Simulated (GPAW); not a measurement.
Records of electronic-structure calculations.

```xyz
3
Lattice="2.867 0.000 0.000 -1.433 2.483 0.000 0.000 0.000 15.966" Properties=species:S:1:pos:R:3 subject="Screening of a field by 1T-CrO2 monolayer" method="GPAW, PAW setups; slab in vacuum (and 2 further levels or steps)" program="GPAW 26.7.0" settings_of_one_run="mode pw, cutoff 500 eV, PBE, k mesh (12, 12), fermi-dirac smearing, smearing width 0.05 eV, nbands 160, dipole on, probe 4.8 Å, vac 7 Å, collinear spin, starting moments 0 3 0 μB" cost="9 runs, 8.6 min in all on 1 thread of AMD EPYC 9B45 (Zen 5), shared host (the runs of this entry)" notes="One magnetic start was tried; another order may lie lower. The layer’s cell and atoms come from the relaxation; spin-orbit coupling and temperature are left out." work_function_upper_and_lower_face="7.194 and 7.202 eV" dipole_along_the_normal="3.9e-4 e Å" induced_dipole_per_field="0.122 e Å per V/Å" out_of_plane_polarisability_per_area_alpha_eps_0_a="3.11 Å"
O     1.433    0.828    7.000
Cr    0.000    0.000    7.983
O     0.000    1.655    8.966
```

[Logs are printed without paths, hosts, clocks, repeated set-up lines and the standing remarks that a program may print on its own settings, such as how far it seeks lower states.]

[Hosts, paths, dates, database ids (printed as entryN), source tags and the programs' standing remarks are cut or masked in the printed files.]
